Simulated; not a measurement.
**Electron–phonon scattering in Zn-Ta-Zn stack of (100) layers**

Aim: how strongly do electrons couple to phonons in Zn-Ta-Zn stack of (100) layers, and what resistivity does that give?

Main program and level: unnamed code; DFT LDA, scalar-relativistic, plane waves, PAW.

### 1. The structure

The cell holds 3 atoms: 2 Zn and 1 Ta. Its edges and angles: a = 2.949 Å, b = 2.949 Å, c = 15.170 Å, α = 90.0°, β = 90.0°, γ = 90.0°. Vacuum lies along c.

### 2. Rough relaxation

The start is far from rest, so a relaxation with loose thresholds does the first part.

input.yaml reads:

```yaml
crystal:
  lattice:
    - [2.94887, 0.0, 0.0]
    - [0.0, 2.94887, 0.0]
    - [0.0, 0.0, 15.17034]
  atoms:
    - { symbol: Zn, position: [0.0, 0.0, 0.36254959] }
    - { symbol: Ta, position: [0.5, 0.5, 0.5] }
    - { symbol: Zn, position: [0.0, 0.0, 0.63745041] }
  periodic: [true, true, false]
kpoints:
  mp_grid: { grid: [6, 6, 1] }
hamiltonian:
  xc: lda
scf:
  occupations: { method: gaussian, width: 0.1 }
output:
  forces: true
  stress: true
  eigenvalues: true
relax:
  adjacent_minimum: "off"
  f_tol: 0.05
  max_steps: 80
  cell: { stress_2d_tol: 0.02 }
```

The run is started by

```console
$ dft run input.yaml --threads 4 --pin off --max-ram 16384MiB --backend cpu --events-out ev --progress --plain --runs-dir out
```

Numbers of over 12 decimals in the logs are rounded to 6 here.

The program printed:

```text
Warning: crystal.periodic: the lattice vector that does not repeat stood 0.000° off the slab's normal, 15.170 Å along it as the deck builds it. The run solves the slab on a vector along the normal, 32.141 Å long, with every atom where it was (on the deck's vector they left 11.00 Å outside them, and the widest stretch free of ions among them is 2.09 Å). A fractional position that the run reports is one of the run's ce [...]
The last accepted step is kept in <dir> (removed where the run ends without a failure and the disk answers)
crystal.periodic: the lattice vector that does not repeat stood 0.000° off the slab's normal, 15.170 Å along it as the deck builds it. The run solves the slab on a vector along the normal, 32.141 Å long, with every atom where it was (on the deck's vector they left 11.00 Å outside them, and the widest stretch free of ions among them is 2.09 Å). A fractional position that the run reports is one of the run's cell, which [...]
Engine: dft, aarch64-unknown-linux-gnu
Pseudopotentials: kind: paw
Pseudopotential: Zn, paw, valence charge 12, recommended cutoff 420 eV (normal), Zn.paw
Pseudopotential: Ta, paw, valence charge 13, recommended cutoff 420 eV (normal), Ta.paw
Functional definition: SPW92
  exchange = slater_x
  correlation = pw_c
Crystal: 3 atoms, lattice volume = 279.490 Å³
Basis set: ecut = 420 eV, 5335 PW (Γ)
Bands: 23, of which v1, the nominal top of the filled ones, is band 19 counted from 1 (18 counted from 0)
Symmetry: 16 space group operations
Space group: P4/mmm (ITA 123), of the structure as read, at distance tolerance 6.5e-5 Å
k-points: 10 of 36
Non-local potential: Zn, projectors of the file, l = 0: 2, l = 1: 2, l = 2: 3, l = 3: 1
Non-local potential: Ta, projectors of the file, l = 0: 3, l = 1: 2, l = 2: 2, l = 3: 1
PAW form: soft (Blöchl's): semilocal exchange-correlation on the pseudo side does not see the compensation charge
PAW frozen core: Zn, regenerated for the run's functional, and the local potential with it (the file was generated under x = pbe(κ = 0.804, μ = 0.219515), c = pbe(β = 0.066725))
PAW frozen core: Ta, regenerated for the run's functional, and the local potential with it (the file was generated under x = pbe(κ = 0.804, μ = 0.219515), c = pbe(β = 0.066725))
PAW one-centre angular grid: Zn, 590 points (default); XC on 64 Gauss nodes
PAW one-centre angular grid: Ta, 590 points (default); XC on 64 Gauss nodes
Initial density: superposition of atomic densities (neutral atoms: chi_scale 0, normalization atom), corrected by the library's trained network
Initial wavefunctions: pseudopotential atomic-orbital guess
Functional: x = slater, c = lda
SCF iter   1: F=—  HF=-16173.032116 eV  |F-HF|=—  |Δ(HF+E_count)|=         —  Δρ=3.01e-3  dr2=1.41e-1  ethr=1.77e-3  ⟨swp⟩=13.9  Hψ=1804  notcnv=0
preconditioner: auto → LDOS  [insulator: Δε(μ)=0.283 eV  Ē_g=7.643 eV  σ=0.100 eV  W_gap=0.75  n_scr=18 (ndim 8)  ℏωp=12.0 eV  f_vac=0.742  D(μ)=1.01/eV (n_scr^D=8)  ε∞_Penn≈3.4  β→1.0]
SCF iter   2: F=—  HF=-16173.024193 eV  |F-HF|=—  |Δ(HF+E_count)|=   7.92e-3  Δρ=2.85e-3  dr2=5.93e-2  ethr=3.80e-4  ⟨swp⟩=4.0  Hψ=601  notcnv=0  defer=2
SCF iter   3: F=—  HF=-16173.016345 eV  |F-HF|=—  |Δ(HF+E_count)|=   7.85e-3  Δρ=1.79e-3  dr2=1.13e-2  ethr=1.60e-4  ⟨swp⟩=2.7  Hψ=494  notcnv=0  defer=2
SCF iter   4: F=—  HF=-16173.013965 eV  |F-HF|=—  |Δ(HF+E_count)|=   2.38e-3  Δρ=3.57e-4  dr2=2.63e-3  ethr=3.05e-5  ⟨swp⟩=2.6  Hψ=484  notcnv=0  defer=2
SCF iter   5: F=—  HF=-16173.013594 eV  |F-HF|=—  |Δ(HF+E_count)|=   3.71e-4  Δρ=1.55e-4  dr2=1.23e-4  ethr=7.11e-6  ⟨swp⟩=2.7  Hψ=384  notcnv=0  defer=2
SCF iter   6: F=—  HF=-16173.013629 eV  |F-HF|=—  |Δ(HF+E_count)|=   3.56e-5  Δρ=4.44e-5  dr2=1.61e-5  ethr=3.33e-7  ⟨swp⟩=2.9  Hψ=404  notcnv=0  defer=2
SCF iter   7: F=—  HF=-16173.013625 eV  |F-HF|=—  |Δ(HF+E_count)|=   4.10e-6  Δρ=1.44e-5  dr2=1.81e-6  ethr=4.35e-8  ⟨swp⟩=3.1  Hψ=439  notcnv=0  defer=2
iter 8 did not close the SCF: its close was put off until two iterations running show no level that it waits for move by more than its bar (scf_convergence_deferred on its scf_iter line)
SCF iter   8: F=-16173.013626 eV  HF=-16173.013626 eV  |F-HF|=3.56e-8  |Δ(HF+E_count)|=   4.07e-7  Δρ=3.41e-6  dr2=6.44e-8  ethr=2.70e-10  ⟨swp⟩=11.1  Hψ=1744  notcnv=0
iter 9 did not close the SCF: its close was put off until two iterations running show no level that it waits for move by more than its bar (scf_convergence_deferred on its scf_iter line)
SCF iter   9: F=-16173.013626 eV  HF=-16173.013626 eV  |F-HF|=4.66e-9  |Δ(HF+E_count)|=   6.93e-8  Δρ=8.08e-7  dr2=2.71e-9  ethr=1.74e-10  ⟨swp⟩=3.7  Hψ=999  notcnv=0
SCF iter  10: F=-16173.013626 eV  HF=-16173.013626 eV  |F-HF|=1.87e-10  |Δ(HF+E_count)|=   6.15e-9  Δρ=1.87e-7  dr2=6.87e-11  ethr=7.31e-12  ⟨swp⟩=3.0  Hψ=919  notcnv=0
SCF 1 converged in 10 iterations: F = -16173.013626 eV  dr2 = 6.87e-11
  greatest PAW one-centre occupation: 1.000 electrons in one spin orbital (limit 2), on the Ta atom at site 1 (counted from 0), in its partial waves of l = 0
relax step   1: F+E_penalty+E_count = -16173.01362562 eV  Δ(F+E_penalty+E_count) = +0.000e0 eV  max|allowed force component| = 1.553e0 eV/Å  Δτ_max = 0.0000 Å  P = -12.606 N/m  Ω = 279.490 Å³  fix = [c, alpha, beta]  reactions: c -0.000 N/m  (10 SCF iters, dr2 threshold 1.00e-7 eV, accepted)
Crystal: 3 atoms, lattice volume = 268.381 Å³
Basis set: ecut = 420 eV, 5207 PW (Γ)
Initial density: handed on by an earlier stage of this run
Initial wavefunctions: those handed on with the density
iter 1 solved again at ethr=1.21e-3 eV; its pass at ethr=3.10e-3 eV (dr2=4.48e-1 eV) is discarded
SCF iter   1: F=—  HF=-16173.758178 eV  |F-HF|=—  |Δ(HF+E_count)|=         —  Δρ=6.44e-3  dr2=4.39e-1  ethr=1.21e-3  ⟨swp⟩=1.4  Hψ=1985  notcnv=0
preconditioner: auto → LDOS  [insulator: Δε(μ)=0.388 eV  Ē_g=7.843 eV  σ=0.100 eV  W_gap=0.75  n_scr=20 (ndim 8)  ℏωp=12.2 eV  f_vac=0.756  D(μ)=1.00/eV (n_scr^D=8)  ε∞_Penn≈3.4  β→1.0]
SCF iter   2: F=—  HF=-16173.776319 eV  |F-HF|=—  |Δ(HF+E_count)|=   1.81e-2  Δρ=9.58e-3  dr2=3.69e-1  ethr=1.19e-3  ⟨swp⟩=3.8  Hψ=572  notcnv=0
SCF iter   3: F=—  HF=-16173.692105 eV  |F-HF|=—  |Δ(HF+E_count)|=   8.42e-2  Δρ=1.50e-3  dr2=9.77e-3  ethr=9.96e-4  ⟨swp⟩=2.8  Hψ=505  notcnv=0  defer=2
SCF iter   4: F=—  HF=-16173.689706 eV  |F-HF|=—  |Δ(HF+E_count)|=   2.40e-3  Δρ=4.57e-4  dr2=1.53e-3  ethr=2.64e-5  ⟨swp⟩=3.2  Hψ=474  notcnv=0  defer=2
SCF iter   5: F=—  HF=-16173.689592 eV  |F-HF|=—  |Δ(HF+E_count)|=   1.15e-4  Δρ=2.35e-4  dr2=1.15e-4  ethr=4.13e-6  ⟨swp⟩=2.7  Hψ=436  notcnv=0  defer=2
[...]
SCF iter   5: F=—  HF=-16173.815140 eV  |F-HF|=—  |Δ(HF+E_count)|=   5.30e-4  Δρ=4.20e-4  dr2=4.72e-4  ethr=1.15e-5  ⟨swp⟩=3.0  Hψ=506  notcnv=0  defer=4
SCF iter   6: F=—  HF=-16173.815094 eV  |F-HF|=—  |Δ(HF+E_count)|=   4.57e-5  Δρ=9.23e-5  dr2=5.93e-5  ethr=1.28e-6  ⟨swp⟩=3.0  Hψ=464  notcnv=0  defer=4
SCF iter   7: F=—  HF=-16173.815097 eV  |F-HF|=—  |Δ(HF+E_count)|=   2.68e-6  Δρ=3.54e-5  dr2=1.20e-5  ethr=1.60e-7  ⟨swp⟩=3.0  Hψ=462  notcnv=0  defer=4
SCF iter   8: F=—  HF=-16173.815096 eV  |F-HF|=—  |Δ(HF+E_count)|=   1.02e-6  Δρ=1.85e-5  dr2=3.34e-6  ethr=3.24e-8  ⟨swp⟩=3.6  Hψ=498  notcnv=0  defer=4
iter 9 did not close the SCF: its close was put off until two iterations running show no level that it waits for move by more than its bar (scf_convergence_deferred on its scf_iter line)
SCF iter   9: F=-16173.815096 eV  HF=-16173.815096 eV  |F-HF|=5.79e-8  |Δ(HF+E_count)|=   2.44e-7  Δρ=4.48e-6  dr2=1.32e-7  ethr=8.11e-10  ⟨swp⟩=13.1  Hψ=1785  notcnv=0
SCF iter  10: F=-16173.815096 eV  HF=-16173.815096 eV  |F-HF|=6.95e-9  |Δ(HF+E_count)|=   3.33e-8  Δρ=7.23e-7  dr2=2.70e-9  ethr=3.57e-10  ⟨swp⟩=4.6  Hψ=1073  notcnv=0
SCF 3 converged in 10 iterations: F = -16173.815096 eV  dr2 = 2.70e-9
relax step   3: F+E_penalty+E_count = -16173.81509604 eV  Δ(F+E_penalty+E_count) = -1.255e-1 eV  max|allowed force component| = 6.094e-1 eV/Å  Δτ_max = 0.1026 Å  P = +3.420 N/m  Ω = 246.497 Å³  energy of the carried Pulay correction = +1.748e-3 eV  fix = [c, alpha, beta]  reactions: c +0.000 N/m  (10 SCF iters, dr2 threshold 3.00e-7 eV, accepted)
[...]
relax step   4: F+E_penalty+E_count = -16173.86393786 eV  Δ(F+E_penalty+E_count) = -4.884e-2 eV  max|allowed force component| = 6.119e-2 eV/Å  Δτ_max = 0.0781 Å  P = -0.644 N/m  Ω = 249.625 Å³  energy of the carried Pulay correction = +1.573e-3 eV  fix = [c, alpha, beta]  reactions: c -0.000 N/m  (9 SCF iters, dr2 threshold 3.00e-7 eV, accepted)
[...]
relax step   5: F+E_penalty+E_count = -16173.86504540 eV  Δ(F+E_penalty+E_count) = -1.108e-3 eV  max|allowed force component| = 5.792e-3 eV/Å  Δτ_max = 0.0024 Å  P = -0.042 N/m  Ω = 248.318 Å³  energy of the carried Pulay correction = +1.646e-3 eV  fix = [c, alpha, beta]  reactions: c -0.000 N/m  (6 SCF iters, dr2 threshold 3.00e-7 eV, accepted)
[...]
relax step   6: F+E_penalty+E_count = -16173.86505434 eV  Δ(F+E_penalty+E_count) = -8.942e-6 eV  max|allowed force component| = 2.192e-5 eV/Å  Δτ_max = 0.0006 Å  P = +0.001 N/m  Ω = 248.261 Å³  energy of the carried Pulay correction = +1.649e-3 eV  fix = [c, alpha, beta]  reactions: c +0.000 N/m  (6 SCF iters, dr2 threshold 2.18e-9 eV, accepted)
Initial wavefunctions: pseudopotential atomic-orbital guess (no wavefunctions were taken with the density)
iter 1 solved again at ethr=3.05e-7 eV; its pass at ethr=3.10e-3 eV (dr2=1.13e-4 eV) is discarded
SCF iter   1: F=—  HF=-16173.863790 eV  |F-HF|=—  |Δ(HF+E_count)|=         —  Δρ=4.70e-5  dr2=1.15e-6  ethr=3.05e-7  ⟨swp⟩=6.6  Hψ=3160  notcnv=0
preconditioner: auto → LDOS  [metal: Δε(μ)=0.052 eV  Ē_g=8.529 eV  σ=0.100 eV  W_gap=0.27  n_scr=20 (ndim 8)  ℏωp=12.7 eV  f_vac=0.760  D(μ)=2.23/eV (n_scr^D=12)  β→1.0]
SCF iter   2: F=—  HF=-16173.863792 eV  |F-HF|=—  |Δ(HF+E_count)|=   1.31e-6  Δρ=6.57e-5  dr2=6.25e-6  ethr=3.12e-9  ⟨swp⟩=4.4  Hψ=691  notcnv=0
SCF iter   3: F=—  HF=-16173.863791 eV  |F-HF|=—  |Δ(HF+E_count)|=   3.83e-7  Δρ=7.10e-5  dr2=7.37e-6  ethr=3.12e-9  ⟨swp⟩=4.2  Hψ=580  notcnv=0
SCF iter   4: F=—  HF=-16173.863788 eV  |F-HF|=—  |Δ(HF+E_count)|=   2.69e-6  Δρ=2.92e-5  dr2=1.23e-6  ethr=3.12e-9  ⟨swp⟩=2.5  Hψ=415  notcnv=0
SCF iter   5: F=—  HF=-16173.863788 eV  |F-HF|=—  |Δ(HF+E_count)|=   5.31e-7  Δρ=6.12e-6  dr2=5.74e-8  ethr=3.12e-9  ⟨swp⟩=2.7  Hψ=449  notcnv=0
SCF iter   6: F=—  HF=-16173.863788 eV  |F-HF|=—  |Δ(HF+E_count)|=   2.07e-8  Δρ=5.95e-7  dr2=4.48e-10  ethr=1.55e-10  ⟨swp⟩=3.0  Hψ=493  notcnv=0
SCF iter   7: F=—  HF=-16173.863788 eV  |F-HF|=—  |Δ(HF+E_count)|=  4.44e-10  Δρ=1.12e-7  dr2=4.96e-11  ethr=1.21e-12  ⟨swp⟩=3.5  Hψ=564  notcnv=0
SCF iter   8: F=—  HF=-16173.863788 eV  |F-HF|=—  |Δ(HF+E_count)|=  4.37e-11  Δρ=3.64e-8  dr2=6.85e-12  ethr=1.00e-12  ⟨swp⟩=1.2  Hψ=232  notcnv=0
SCF iter   9: F=—  HF=-16173.863788 eV  |F-HF|=—  |Δ(HF+E_count)|=  5.09e-11  Δρ=5.22e-8  dr2=7.39e-12  ethr=1.00e-12  ⟨swp⟩=12.2  Hψ=1782  notcnv=0
SCF iter  10: F=-16173.863788 eV  HF=-16173.863788 eV  |F-HF|=9.28e-11  |Δ(HF+E_count)|=  5.09e-11  Δρ=2.89e-8  dr2=1.44e-12  ethr=1.00e-12  ⟨swp⟩=7.0  Hψ=1427  notcnv=0
SCF 7 converged in 10 iterations: F = -16173.863788 eV  dr2 = 1.44e-12
relax step   7: F+E_penalty+E_count = -16173.86378788 eV  Δ(F+E_penalty+E_count) = +1.266e-3 eV  max|allowed force component| = 3.100e-4 eV/Å  Δτ_max = 0.0000 Å  P = -0.016 N/m  Ω = 248.261 Å³  fix = [c, alpha, beta]  reactions: c -0.000 N/m  stress off target by 1.65e-2 N/m on what of the cell is left free  SCF on the basis re-selected at this cell (its energy is not comparable with the rows above)  (10 SCF iters)
basis re-selected at this cell: Δ(F+E_penalty+E_count) = +1.266e-3 eV, ΔP = -0.017 N/m vs the last step (what re-selecting the basis moved, of the pressure what is left beyond the Pulay correction that the steps carried, after the strain that the cell walked since its last selection, with what the two solves' SCF thresholds leave and, on support functions, any second-order correction that the steps lacked; it is no m [...]
SCF converged after 10 iterations
Free energy (F): -16173.863788 eV
Harris-Foulkes:  -16173.863788 eV  (|F-HF|=9.28e-11)
Internal energy: -16173.852616 eV  (E = F + TS)
E sigma→0 (E₀):  -16173.858202 eV
Entropy (-TS):   -0.011172 eV (-3.724 meV/atom)
Fermi energy:    -3.974150 eV
--- Per-component energies (eV) ---
  E_band       = -656.881265
  E_kinetic    = 632.156838
  E_local      = -103769.658724  (includes V_loc(G=0)·N_el)
  E_nonlocal   = 1247.691015
  E_hartree    = 51224.398139
  E_xc         = -489.271888
  E_vxc        = -312.677173  (∫ρ·V_xc dr)
  E_paw        = -11654.985389  (= ΣΔE_a)
  E_vpaw       = -903.188949  (= ΣTr[D̂ρ^β])
  E_aug_tail   = -0.000564  (compensation charges beyond the density's cutoff)
  E_ewald      = 46632.444774
  E_core_change = 3.373185  (= ΣΔE_core)
  E_smearing   = -0.011172  (= −TS)
  E_closure    = -0.000000  (closes the sum)
  Σ components = -16173.863788   (vs F -16173.863788, Δ=0.00e0)
--- Forces (eV/Å), atoms counted from 1 ---
  atom   1  Zn    -0.00000000    -0.00000000    -0.00030995
  atom   2  Ta    -0.00000000    -0.00000000     0.00000000
  atom   3  Zn     0.00000000     0.00000000     0.00030995
  max |Σ_I F_I| component: 1.65e-23 eV/Å
--- 2D stress c σ (N/m, compression-positive) ---
       -0.016462       0.000000       0.000000
        0.000000      -0.016462       0.000000
        0.000000       0.000000      -0.000000
  P = ½ c Tr σ = -0.0165 N/m
--- Band table (eV; the first three rows and the last of 10) ---
  k-point 0: bands = [... 15 lower, -10.1126, -7.5634, -6.1413, -3.4601, -3.4562, -0.9836, -0.9836, -0.1360]
  k-point 1: bands = [... 15 lower, -9.9014, -6.9817, -5.4991, -3.9724, -3.0612, -1.1624 (-1.1624°), -0.7452, 0.3711]
  k-point 2: bands = [... 15 lower, -9.0455, -5.9061, -4.9006, -4.5585, -2.6362, -1.3101, -1.1885, -0.2375]
  k-point 9: bands = [... 15 lower, -5.8313, -5.8313, -2.3567, -2.3567, -2.2576, -1.1732, 0.6493, 2.1194]
  ° read free of the cell's end (the report's vacuum.weakly_bound_levels)
--- Relaxed structure (6 steps of the walk, 6 accepted, 1 SCFs on fresh bases) ---
  F+E_penalty+E_count = -16173.86378788 eV   max|allowed force component| = 3.100e-4 eV/Å   (the final SCF, on the basis selected at the relaxed cell)
  cell:  # Å, volume = 248.2613 Å³
    - [2.779246, 0, 0]
    - [0, 2.779246, 0]
    - [0, 0, 32.140678]
  atoms:
    - { symbol: Zn, position: [0, 0, 0.178046] }
    - { symbol: Ta, position: [0.500000, 0.500000, 0.235999] }
    - { symbol: Zn, position: [0, 0, 0.293953] }
```

Elapsed: 13 s, on 4 threads of Arm Neoverse V1, shared host; peak memory 0.54 GiB.

The steps of the relaxation:

```csv
step,energy less that of the first step (eV),largest force component (eV/Å),volume (Å³)
1,0.0000,1.5535,279.49
2,-0.6759,0.6705,268.38
3,-0.8015,0.6094,246.50
4,-0.8503,0.0612,249.62
5,-0.8514,0.0058,248.32
6,-0.8514,0.0000,248.26
7*,-0.8502,0.0003,248.26
```

Relaxation steps marked * repeat the geometry before them on a plane-wave basis chosen anew for their cell, so energy and pressure can jump there.

The run keeps the 16 symmetry operations that it works with, so distortions that break them were not tested.

```csv
cell as run,before,after,change
a (Å),2.949,2.779,-5.8 %
b (Å),2.949,2.779,-5.8 %
```

The atoms that moved most (Å, along periodic axes as changes of fractional coordinates times the final cell, across vacuum about the mean position):

```csv
atom,dx,dy,dz,length
Zn3,0.000,0.000,-0.223,0.223
Zn1,0.000,0.000,0.223,0.223
```

The relaxed structure:

```xyz
3
Lattice="2.7792 0.0000 0.0000 0.0000 2.7792 0.0000 0.0000 0.0000 32.1407" Properties=species:S:1:pos:R:3
Zn    0.0000    0.0000    5.7225
Ta    1.3896    1.3896    7.5852
Zn    0.0000    0.0000    9.4478
```

Numbers from this step:

```
metallic on mesh  : yes
gap on the k-mesh : 0 eV
```

The relaxation ends with a largest force component of 3.1e-4 eV/Å.

### 3. Relaxing cell and atoms

Lattice constant and positions set the bands and the force constants, so the cell is relaxed first.

input.yaml, the sections that differ from step 2:

```yaml
crystal:
  lattice:
    - [2.7792462278, 0.0, 0.0]
    - [0.0, 2.7792462278, 0.0]
    - [0.0, 0.0, 32.1406778114]
  atoms:
    - { symbol: Zn, position: [0.0, 0.0, 0.1780455798] }
    - { symbol: Ta, position: [0.5, 0.5, 0.2359990677] }
    - { symbol: Zn, position: [0.0, 0.0, 0.2939525557] }
  periodic: [true, true, false]
kpoints:
  mp_grid: { grid: [10, 10, 1] }
relax:
  adjacent_minimum: "off"
  f_tol: 0.005
  max_steps: 80
  cell: { stress_2d_tol: 0.02 }
# hamiltonian, scf, output: as in step 2
```

The program printed:

```text
[the first part of the log is left out]
  E_vpaw       = -902.954817  (= ΣTr[D̂ρ^β])
  E_aug_tail   = -0.000560  (compensation charges beyond the density's cutoff)
  E_ewald      = 47397.985604
  E_core_change = 3.373185  (= ΣΔE_core)
  E_smearing   = -0.005403  (= −TS)
  E_closure    = 0.000000  (closes the sum)
  Σ components = -16173.855234   (vs F -16173.855234, Δ=0.00e0)
--- Forces (eV/Å), atoms counted from 1 ---
  atom   1  Zn    -0.00000000    -0.00000000    -0.00011498
  atom   2  Ta    -0.00000000    -0.00000000     0.00000000
[...]
0.000000       0.000000       0.000000
  P = ½ c Tr σ = -0.0067 N/m
--- Band table (eV; the first three rows and the last of 21) ---
[...]
° read free of the cell's end (the report's vacuum.weakly_bound_levels)
--- Relaxed structure (5 steps of the walk, 5 accepted, 1 SCFs on fresh bases) ---
[...]
cell:  # Å, volume = 243.2321 Å³
    - [2.750951, 0, 0.0]
    - [0, 2.750951, 0.0]
    - [0.0, 0.0, 32.1406778114]
  atoms:
    - { symbol: Zn, position: [0, 0, 0.176932] }
    - { symbol: Ta, position: [0.5, 0.5, 0.235999] }
    - { symbol: Zn, position: [0, 0, 0.295066] }
```

Wall time 16 s (4 threads); peak memory 0.57 GiB; 61 s of CPU time.

Relaxation path:

```csv
step,energy less that of the first step (eV),largest force component (eV/Å),volume (Å³)
1,0.0000,0.0622,248.26
2,-0.0052,0.0093,245.39
3,-0.0063,0.0160,242.60
4,-0.0064,0.0064,243.27
5,-0.0064,0.0001,243.23
6,-0.0061,0.0001,243.23
```

The log counts 1 steps on a newly chosen plane-wave basis, not all of them marked here; energy and pressure can jump at such steps.

```csv
cell as run,before,after,change
a (Å),2.779,2.751,-1.0 %
b (Å),2.779,2.751,-1.0 %
```

The atoms that moved most (Å, along periodic axes as changes of fractional coordinates times the final cell, across vacuum about the mean position):

```csv
atom,dx,dy,dz,length
Zn1,0.000,0.000,-0.036,0.036
Zn3,0.000,0.000,0.036,0.036
```

The relaxed structure:

```xyz
3
Lattice="2.7510 0.0000 0.0000 0.0000 2.7510 0.0000 0.0000 0.0000 32.1407" Properties=species:S:1:pos:R:3
Zn    0.0000    0.0000    5.6867
Ta    1.3755    1.3755    7.5852
Zn    0.0000    0.0000    9.4836
```

The relaxation ends with a largest force component of 1.2e-4 eV/Å.

[end of part 1 of 5]

[Logs are printed without paths, hosts, clocks, repeated set-up lines and the standing remarks that a program may print on its own settings, such as how far it seeks lower states.]

[Hosts, paths, dates, database ids (printed as entryN), source tags and the programs' standing remarks are cut or masked in the printed files.]
